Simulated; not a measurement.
# Bands, cutoff and cost in G0W0 for CF/CF (chair bilayer)

How do accuracy and time trade against each other in G0W0 on CF/CF (chair bilayer)?

Main program and level: unnamed code; G0W0 on PBEsol, plane waves, PAW; PAW set soft_1.

### Step 1. Starting point

The cell holds 8 atoms: 4 C and 4 F. Its edges and angles: a = 2.578 Å, b = 2.578 Å, c = 41.400 Å, α = 90.0°, β = 90.0°, γ = 120.0°. Regions: layer 1 (CF), 4 atoms (2 C and 2 F); layer 2 (CF), 4 atoms (2 C and 2 F). Vacuum lies along c.

The structure was relaxed with PBEsol-D3(BJ). The runs that relaxed it are not among those shown. The Coulomb interaction is cut off across the vacuum.

### Step 2. 88 empty bands, screening to 30 eV

Now the one-shot GW correction: screening in the RPA, then the self-energy of the levels asked for. This step takes PAW set soft_1 files.

The input, input.yaml:

```yaml
crystal:
  lattice:
    - [2.5775026077, 0.0, 0.0]
    - [-1.2887513039, 2.2321827366, 0.0]
    - [0.0, 0.0, 41.4]
  atoms:
    - { symbol: C, position: [0.3333333333, 0.6666666667, 0.4351202145] }
    - { symbol: C, position: [0.6666666667, 0.3333333333, 0.4232060469] }
    - { symbol: F, position: [0.3333333333, 0.6666666667, 0.4680480167] }
    - { symbol: F, position: [0.6666666667, 0.3333333333, 0.3902709276] }
    - { symbol: C, position: [0.0, 0.0, 0.5767939235] }
    - { symbol: C, position: [0.6666666667, 0.3333333333, 0.5648797489] }
    - { symbol: F, position: [0.0, 0.0, 0.6097290724] }
    - { symbol: F, position: [0.6666666667, 0.3333333333, 0.5319521638] }
  periodic: [true, true, false]
kpoints:
  mp_grid: { grid: [6, 6, 1] }
hamiltonian:
  xc: pbesol
  pseudopotentials: { kind: paw, paw: { folder: soft_1 }, xc_functional: pbe }
scf:
  occupations: { method: fixed }
gw:
  n_empty_bands: 88
  ecut_chi: 30
  qp_bands: [v2, c2]
  qp_kpoints: band_edges
  screening: { model: contour_deformation }
```

Started as:

```bash
dft run input.yaml --threads 4 --pin off --max-ram 17510MiB --backend cpu --events-out ev --progress --plain --runs-dir out
```

Numbers of over 12 decimals in the logs are rounded to 6 here.

What it wrote:

```text
Engine: dft, aarch64-unknown-linux-gnu
Pseudopotentials: kind: paw
Pseudopotential: C, paw, valence charge 4, recommended cutoff 420 eV (normal), soft_1/C.paw
Pseudopotential: F, paw, valence charge 7, recommended cutoff 420 eV (normal), soft_1/F.paw
Functional definition: PBEsol
  exchange = pbesol_x
  correlation = pbesol_c
Crystal: 8 atoms, lattice volume = 238.193 Å³
Basis set: ecut = 420 eV, 4765 PW (Γ)
Bands: 30, of which v1, the nominal top of the filled ones, is band 22 counted from 1 (21 counted from 0)
Symmetry: 6 space group operations
Space group: P3m1 (ITA 156), of the structure as read, at distance tolerance 6.2e-5 Å
k-points: 7 of 36 (time reversal used)
Non-local potential: C, projectors of the file, l = 0: 2, l = 1: 2, l = 2: 1
Non-local potential: F, projectors of the file, l = 0: 2, l = 1: 2, l = 2: 1
PAW form: soft (Blöchl's): semilocal exchange-correlation on the pseudo side does not see the compensation charge
PAW frozen core: C, regenerated for the run's functional, and the local potential with it (the file was generated under x = pbe(κ = 0.804, μ = 0.219515), c = pbe(β = 0.066725))
PAW frozen core: F, regenerated for the run's functional, and the local potential with it (the file was generated under x = pbe(κ = 0.804, μ = 0.219515), c = pbe(β = 0.066725))
PAW one-centre angular grid: C, 110 points (default); XC on 64 Gauss nodes
PAW one-centre angular grid: F, 110 points (default); XC on 64 Gauss nodes
Initial density: superposition of atomic densities (neutral atoms: chi_scale 0, normalization atom)
Initial wavefunctions: pseudopotential atomic-orbital guess
Functional: x = pbesol(κ = 0.804, μ = 0.123457), c = pbesol(β = 0.046)
SCF iter   1: F=—  HF=-4186.006188 eV  |F-HF|=—  |Δ(HF+E_count)|=         —  Δρ=6.63e-2  dr2=4.54e0  ethr=3.10e-3  ⟨swp⟩=6.3  Hψ=1149  notcnv=0  defer=40
preconditioner: auto → Resta (q_TF=auto, 2.059 Å⁻¹)  ε∞=1.7  [insulator: Δε(μ)=3.556 eV  Ē_g=18.966 eV  n_scr=26 (ndim 8)  ℏωp=16.0 eV  f_vac=0.715  ε∞_Penn≈1.7  vacuum switching on, ρ_ref=2.6e-2 e/Å³]
SCF iter   2: F=—  HF=-4184.763242 eV  |F-HF|=—  |Δ(HF+E_count)|=    1.24e0  Δρ=3.06e-2  dr2=8.12e-1  ethr=3.10e-3  ⟨swp⟩=2.3  Hψ=439  notcnv=0  defer=40
SCF iter   3: F=—  HF=-4184.599487 eV  |F-HF|=—  |Δ(HF+E_count)|=   1.64e-1  Δρ=1.23e-2  dr2=2.45e-1  ethr=1.85e-3  ⟨swp⟩=3.6  Hψ=454  notcnv=0  defer=40
SCF iter   4: F=—  HF=-4184.542638 eV  |F-HF|=—  |Δ(HF+E_count)|=   5.68e-2  Δρ=1.74e-3  dr2=2.79e-3  ethr=5.58e-4  ⟨swp⟩=2.9  Hψ=439  notcnv=0  defer=41
SCF iter   5: F=—  HF=-4184.542900 eV  |F-HF|=—  |Δ(HF+E_count)|=   2.62e-4  Δρ=2.21e-4  dr2=4.01e-5  ethr=6.34e-6  ⟨swp⟩=3.6  Hψ=500  notcnv=0  defer=42
SCF iter   6: F=—  HF=-4184.542920 eV  |F-HF|=—  |Δ(HF+E_count)|=   2.06e-5  Δρ=4.88e-5  dr2=3.20e-6  ethr=9.12e-8  ⟨swp⟩=3.6  Hψ=491  notcnv=0  defer=41
SCF iter   7: F=—  HF=-4184.542924 eV  |F-HF|=—  |Δ(HF+E_count)|=   3.99e-6  Δρ=4.37e-5  dr2=6.38e-6  ethr=7.28e-9  ⟨swp⟩=3.1  Hψ=429  notcnv=0  defer=42
SCF iter   8: F=-4184.542923 eV  HF=-4184.542923 eV  |F-HF|=7.51e-9  |Δ(HF+E_count)|=   1.21e-6  Δρ=5.40e-6  dr2=3.02e-8  ethr=2.27e-10  ⟨swp⟩=18.6  Hψ=1616  notcnv=0
SCF 1 converged in 8 iterations: F = -4184.542923 eV  dr2 = 3.02e-8
  greatest PAW one-centre occupation: 0.933 electrons in one spin orbital (limit 2), on the F atom at site 2 (counted from 0), in its partial waves of l = 0
NSCF: frozen V_eff on 7 k-points
G₀W₀ screening: q 1/7
[... further progress lines ...]
SCF converged after 8 iterations
Free energy (F): -4184.542923 eV
Harris-Foulkes:  -4184.542923 eV  (|F-HF|=7.51e-9)
Internal energy: -4184.542923 eV  (E = F + TS)
E sigma→0 (E₀):  -4184.542923 eV
Fermi energy:    -7.568202 eV
--- Per-component energies (eV) ---
  E_band       = -765.978772
  E_kinetic    = 1138.717773
  E_local      = -204678.581962  (includes V_loc(G=0)·N_el)
  E_nonlocal   = 441.829902
  E_hartree    = 101635.669552
  E_xc         = -487.863574
  E_vxc        = -619.634961  (∫ρ·V_xc dr)
  E_paw        = -1174.965894  (= ΣΔE_a)
  E_vpaw       = -319.651491  (= ΣTr[D̂ρ^β])
  E_aug_tail   = 0.002775  (compensation charges beyond the density's cutoff)
  E_ewald      = 98940.394332
  E_core_change = 0.254173  (= ΣΔE_core)
  E_smearing   = -0.000000  (= −TS)
  E_closure    = -0.000000  (closes the sum)
  Σ components = -4184.542923   (vs F -4184.542923, Δ=0.00e0)
--- Band table (eV; the first three rows and the last of 7) ---
  k-point 0: bands = [... 18 lower, -7.5759, -7.5759, -7.5682, -7.5682, -4.6154, -4.3300, -0.1938, -0.1849, ... 4 higher]
  k-point 1: bands = [... 18 lower, -9.0618, -9.0462, -8.1339, -8.1200, -3.5090, -3.2690, 0.0119 (0.0119°), 0.0894 (0.0893°), ... 4 higher]
  k-point 2: bands = [... 18 lower, -11.0712, -11.0103, -8.8266, -8.8019, -2.5180, -2.4592, 0.6434, 0.7877, ... 4 higher]
  k-point 6: bands = [... 18 lower, -11.3860, -11.3439, -10.7230, -10.7217, 1.3850, 1.4122, 1.4163, 1.4458, ... 4 higher]
  ° read free of the cell's end (the report's vacuum.weakly_bound_levels)
  °? not known for the slab's own: over its row's bound_up_to_ev there, or no deeper under its free states than its continued_xc_part_ev in size
--- G₀W₀: contour deformation, 5 samples at zero and on the imaginary axis and 2 off it, 36 q-points, 88 empty bands' worth ---
  eigenvalues of the whole cell's RPA ε∞ on this k-mesh (on a slab, of 1 + 4πα/V) = 1.1646, 1.6287, 1.6287; static W/v taken at q = 0 is 0.690215
  gw.qp_kpoints: band_edges: 4 of 7 stored k-points solved, in 1 pass; an edge of the gap read off the rows below is read off those points alone
    valence top: of the k-points left out ik 4 came nearest to being solved in a further pass, in band 22 (counted from 1, as in the quasiparticle table): it holds the edge there only if its correction is more favourable than any solved in that band by at least 1.594 eV; those differ by 0.912 eV
    conduction bottom: of the k-points left out ik 4 came nearest to being solved in a further pass, in band 23 (counted from 1, as in the quasiparticle table): it holds the edge there only if its correction is more favourable than any solved in that band by at least 2.572 eV; those differ by 0.212 eV
  `?` marks the rows in doubt; gw_qp.tsv's column doubts and the gw_qp event give each row's grounds
    ik  band        ε_KS         Σx   Σc(E_QP)       V_xc       Z   E_QP_lin       E_QP  E_QP is
     0    21     -7.5682   -25.6119     3.2255   -21.0445  0.8468    -8.9261    -8.9100  root
     0    22     -7.5682   -25.6119     3.2255   -21.0445  0.8468    -8.9261    -8.9100  root
     0    23     -4.6154   -11.0779    -3.3317   -16.7523  0.8587    -2.2149    -2.2727  root
     0    24     -4.3300   -11.5534    -3.3745   -17.3762  0.8561    -1.8110    -1.8817  root
     1    21     -8.1339   -26.8738     3.5478   -21.6362  0.8429    -9.8528    -9.8237  root
     1    22     -8.1200   -26.9259     3.5511   -21.6814  0.8429    -9.8425    -9.8133  root
     1    23     -3.5090   -11.4793    -3.4449   -17.4044  0.8546    -0.9482    -1.0287  root
     1    24     -3.2690   -11.7838    -3.5033   -17.8587  0.8524    -0.5969    -0.6975  root ?
     2    21     -8.8266   -28.5007     4.0077   -22.3758  0.8376   -11.0007   -10.9438  root
     2    22     -8.8019   -28.5760     4.0115   -22.4443  0.8378   -10.9791   -10.9223  root
     2    23     -2.5180   -10.3792    -3.6406   -16.5742  0.8522     0.1296     0.0363  root
     2    24     -2.4592   -10.3763    -3.6547   -16.6004  0.8518     0.2073     0.1102  root
     3    21     -9.0785   -28.9932     4.1668   -22.5745  0.8358   -11.3992   -11.3303  root
     3    22     -9.0493   -29.0755     4.1701   -22.6514  0.8359   -11.3721   -11.3034  root
     3    23     -2.2367    -8.8776    -3.7321   -15.1060  0.8537     0.3451     0.2596  root
     3    24     -2.2142    -8.8934    -3.7340   -15.1234  0.8535     0.3676     0.2818  root
```

It took 14 s on 4 threads of Arm Neoverse V2, shared host; peak memory 0.81 GiB.

In the SCF lines HF is the Harris–Foulkes energy and dr2 the Hartree energy of the density residual, in eV; the loop may stop once dr2 is under the threshold and the program's other checks hold. Hψ counts applications of the Hamiltonian.

Numbers from this step:

```yaml
bands_summed: 110
plane_waves_in_the_screening_matrix: 37
q_points_in_the_mesh: 36
g0w0_gap_on_the_mesh: 6.637 eV
k_of_the_valence_top: 0, 0, 0
k_of_the_conduction_bottom: 0, 0, 0
starting_gap_on_the_mesh: 2.953 eV
z_at_the_valence_top: 0.8468
z_at_the_conduction_bottom: 0.8587
least_direct_g0w0_gap_on_the_computed_points: 6.637 eV
```

The gap on the mesh goes from 2.95 eV to 6.64 eV, a correction of +3.68 eV. Between the two edge states, bare exchange in place of the xc potential would open the gap by 10.24 eV, and correlation takes back 6.56 eV.

### Step 3. 220 empty bands, screening to 55 eV

Another rung: the empty bands reach about as high as the screening cutoff, so the two stay in balance.

input.yaml: that of step 2 with these lines changed.

```diff
@@ -22,5 +22,6 @@
   occupations: { method: fixed }
+  convergence: { dr2_threshold: 1.0e-10 }
 gw:
-  n_empty_bands: 88
-  ecut_chi: 30
+  n_empty_bands: 220
+  ecut_chi: 55.0
   qp_bands: [v2, c2]
```

What it wrote:

```text
[...]
Crystal: 8 atoms, lattice volume = 238.193 Å³
Basis set: ecut = 420 eV, 4765 PW (Γ)
Bands: 30, of which v1, the nominal top of the filled ones, is band 22 counted from 1 (21 counted from 0)
[... 1 set-up line as in the run before ...]
[...]
k-points: 7 of 36 (time reversal used)
[...]
SCF iter   1: F=—  HF=-4186.006188 eV  |F-HF|=—  |Δ(HF+E_count)|=         —  Δρ=6.63e-2  dr2=4.54e0  ethr=3.10e-3  ⟨swp⟩=6.3  Hψ=1149  notcnv=0  defer=40
[...]
SCF iter  11: F=-4184.542923 eV  HF=-4184.542923 eV  |F-HF|=1.18e-11  |Δ(HF+E_count)|=  4.64e-11  Δρ=2.16e-7  dr2=7.30e-11  ethr=1.00e-12  ⟨swp⟩=20.0  Hψ=1378  notcnv=0
SCF 1 converged in 11 iterations: F = -4184.542923 eV  dr2 = 7.30e-11
[...]
NSCF: frozen V_eff on 7 k-points
G₀W₀ screening: q 1/7
[... further progress lines ...]
SCF converged after 11 iterations
Free energy (F): -4184.542923 eV
[...]
Internal energy: -4184.542923 eV  (E = F + TS)
E sigma→0 (E₀):  -4184.542923 eV
Fermi energy:    -7.568251 eV
[...]
--- Band table (eV; the first three rows and the last of 7) ---
  k-point 0: bands = [... 18 lower, -7.5759, -7.5759, -7.5683, -7.5683, -4.6154, -4.3300, -0.1938, -0.1849, ... 4 higher]
  k-point 1: bands = [... 18 lower, -9.0618, -9.0463, -8.1340, -8.1200, -3.5091, -3.2691, 0.0119 (0.0119°), 0.0893 (0.0893°), ... 4 higher]
  k-point 2: bands = [... 18 lower, -11.0713, -11.0103, -8.8267, -8.8020, -2.5181, -2.4592, 0.6434, 0.7877, ... 4 higher]
  k-point 6: bands = [... 18 lower, -11.3861, -11.3440, -10.7230, -10.7218, 1.3849, 1.4121, 1.4163, 1.4458, ... 4 higher]
  ° read free of the cell's end (the report's vacuum.weakly_bound_levels)
[...]
0    21     -7.5683   -25.6118     3.3426   -21.0445  0.8321    -8.8061    -8.7930  root
     0    22     -7.5683   -25.6118     3.3426   -21.0445  0.8321    -8.8061    -8.7930  root
     0    23     -4.6154   -11.0779    -3.5868   -16.7523  0.8513    -2.4851    -2.5278  root
     0    24     -4.3300   -11.5534    -3.6249   -17.3762  0.8480    -2.0798    -2.1321  root
     1    21     -8.1340   -26.8738     3.7699   -21.6362  0.8276    -9.6227    -9.6016  root
     1    22     -8.1200   -26.9258     3.7764   -21.6814  0.8276    -9.6091    -9.5881  root
     1    23     -3.5091   -11.4793    -3.7061   -17.4044  0.8464    -1.2350    -1.2900  root
     1    24     -3.2691   -11.7838    -3.7619   -17.8587  0.8436    -0.8897    -0.9561  root
[...]
3    21     -9.0785   -28.9931     4.5438   -22.5745  0.8196   -10.9952   -10.9533  root
     3    22     -9.0494   -29.0755     4.5514   -22.6514  0.8196   -10.9638   -10.9222  root
     3    23     -2.2367    -8.8776    -4.1039   -15.1060  0.8456    -0.0619    -0.1122  root
     3    24     -2.2142    -8.8934    -4.1051   -15.1234  0.8454    -0.0387    -0.0893  root
```

The job ended after 43 s (4 threads; peak memory 1.7 GiB).

Numbers from this step:

```yaml
bands_summed: 242
plane_waves_in_the_screening_matrix: 249
q_points_in_the_mesh: 36
g0w0_gap_on_the_mesh: 6.265 eV
k_of_the_valence_top: 0, 0, 0
k_of_the_conduction_bottom: 0, 0, 0
starting_gap_on_the_mesh: 2.953 eV
z_at_the_valence_top: 0.8321
z_at_the_conduction_bottom: 0.8513
least_direct_g0w0_gap_on_the_computed_points: 6.265 eV
```

Against the run with 6×6×1 mesh, 88 empty bands, screening to 30 eV, PAW set soft_1 files, the gap moves by −0.37 eV.

### Step 4. The runs together

Times are wall times on 4 threads of Arm Neoverse V2, shared host, good to a factor of about two.

```csv
mesh,files,frequency,bands summed,cutoff (eV),start (eV),G0W0 (eV),time,host memory (GiB)
6×6×1,PAW set soft_1,contour deformation,110,30,2.953,6.637,14 s,0.81
6×6×1,PAW set soft_1,contour deformation,242,55,2.953,6.265,43 s,1.7
```

How the two edges are built up, in eV (the quasiparticle level is the starting level plus Σx plus Σc less Vxc):

```csv
run,edge,start,Σx,Σc,Vxc,Z,QP
110 bands,valence top,-7.57,-25.61,3.23,-21.04,0.85,-8.91
110 bands,conduction bottom,-4.62,-11.08,-3.33,-16.75,0.86,-2.27
242 bands,valence top,-7.57,-25.61,3.34,-21.04,0.83,-8.79
242 bands,conduction bottom,-4.62,-11.08,-3.59,-16.75,0.85,-2.53
```

### Step 5. Outcome

```json
{
  "110 bands, 30 eV": "6.637 eV",
  "242 bands, 55 eV": "6.265 eV",
  "estimated limit in bands and cutoff": "5.96 eV",
  "mesh and start": "6×6×1, PBEsol"
}
```

**Reading.** A line in one over the bands through the two rungs gives 5.96 eV, −0.31 eV from the top rung; with two points alone it is an unchecked estimate. The rungs stand 0.68 eV (110 bands) and 0.31 eV (242 bands) from it. From 110 to 242 bands the gap moves by −0.37 eV while the time grows 3.0-fold. Σc changes by +0.12 eV at the valence top and −0.26 eV at the conduction bottom, so the conduction edge carries most of the change. The mesh in the plane is coarse for a sheet; gap and any exciton binding can still move on denser ones.

[Paths, hosts, dates, memory and timing lines, banners, echoed tables and standing remarks are left out of the program output.]

[Logs are printed without paths, hosts, clocks, repeated set-up lines and the standing remarks that a program may print on its own settings, such as how far it seeks lower states.]

[Runs of the session that timed out or met a known fault of the program may be left out.]

[Cells called generated may have been cut or substituted from an entry of the Crystallography Open Database or the Materials Project.]

[Hosts, paths, dates, database ids (printed as entryN), source tags and the programs' standing remarks are cut or masked in the printed files.]
